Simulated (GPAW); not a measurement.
## MoSi2N4 monolayer: dipole along the normal against field, fitted and tested on a withheld row

System: MoSi2N4 monolayer, 4 N, 2 Si and 1 Mo in the cell. Cell as run: a = 2.874, b = 2.874, c = 21.133 Å, angles 90.0, 90.0, 120.0°, 7 atoms. From the study “Screening of a field by MoSi2N4 monolayer”.

Method: GPAW, PAW setups; layer in a repeated cell with vacuum, relaxation of atoms and in-plane cell; induced dipole against applied field (GPAW 26.7.0). Settings shared by all rows: cutoff 500 eV. The levels nearest the Fermi level on the mesh lie 2.17 eV apart, so the slab is gapped there: the smearing puts the Fermi level inside the gap, and from either face the ionisation energy is the work function plus 1.2 eV. Both are Kohn-Sham levels on the mesh, and semilocal gaps are too small, so the affinity tends to come out too large and the ionisation energy too small. The layer's cell and atoms come from the relaxation; spin-orbit coupling and temperature are left out.

The table, with one value held back:

| field (V/Å) | dipole along the normal (e·Å) |
| --- | --- |
| -0.2 | ? |
| -0.1 | -0.0314 |
| -0.05 | -0.0157 |
| 0 | 0.0004 |
| 0.05 | 0.0157 |
| 0.1 | 0.0314 |
| 0.2 | 0.0629 |
| 0.3 | 0.0944 |

Fit the rows given and predict the dipole along the normal at field = -0.2 V/Å.

**Law.** In a weak field the induced dipole is proportional to the field, so the points should lie on a straight line whose intercept is the permanent dipole. In symbols, p = c0 + c1 F, with dipole along the normal in e·Å.

**Fit.** Least squares on 7 rows: the means are 0.0714286 for F and 0.0225286 for the value; the sums about the means are Sxx = 0.119286 and Sxy = 0.0374857. So c1 = Sxy/Sxx = 0.314251 and c0 = 0.0225286 − c1 × 0.0714286 = 8.2036e-5.

| field (V/Å) | computed | fit | computed − fit |
| --- | --- | --- | --- |
| -0.1 | -0.0314 | -0.03134 | -0.00006 |
| -0.05 | -0.0157 | -0.01563 | -0.00007 |
| 0 | 0.0004 | 0.00008 | 0.00032 |
| 0.05 | 0.0157 | 0.01579 | -0.00009 |
| 0.1 | 0.0314 | 0.03151 | -0.00011 |
| 0.2 | 0.0629 | 0.06293 | -0.00003 |
| 0.3 | 0.0944 | 0.09436 | 0.00004 |

The slope, 0.314 e Å²/V, is the response of the cell; times 14.40 eV Å it is a polarisability volume α of 4.53 Å³. Over the cell's area of 7.153 Å², 4πα/A = 7.95 Å, which in a slab model is d (1 − 1/ε).

**Prediction.** At field = -0.2 V/Å the law predicts -0.06277 e·Å. The computed value is -0.0629 e·Å, 0.00013 below the prediction (0.2 % of it). The row lies beyond the fitted rows, so this is an extrapolation. The miss is about equal to the rms residual of the fit, 0.00014.

Wall times in the study that this comes from, which may hold more runs than are used here (GPAW, whole script, PBE, Si2MoN4, 7 atoms, k-mesh 12×12, cutoff 500 eV): 8 runs, 53 s to 3.2 min each, on 1 thread of Arm Neoverse V2, shared host.

[Hosts, paths, dates, database ids (printed as entryN), source tags and the programs' standing remarks are cut or masked in the printed files.]
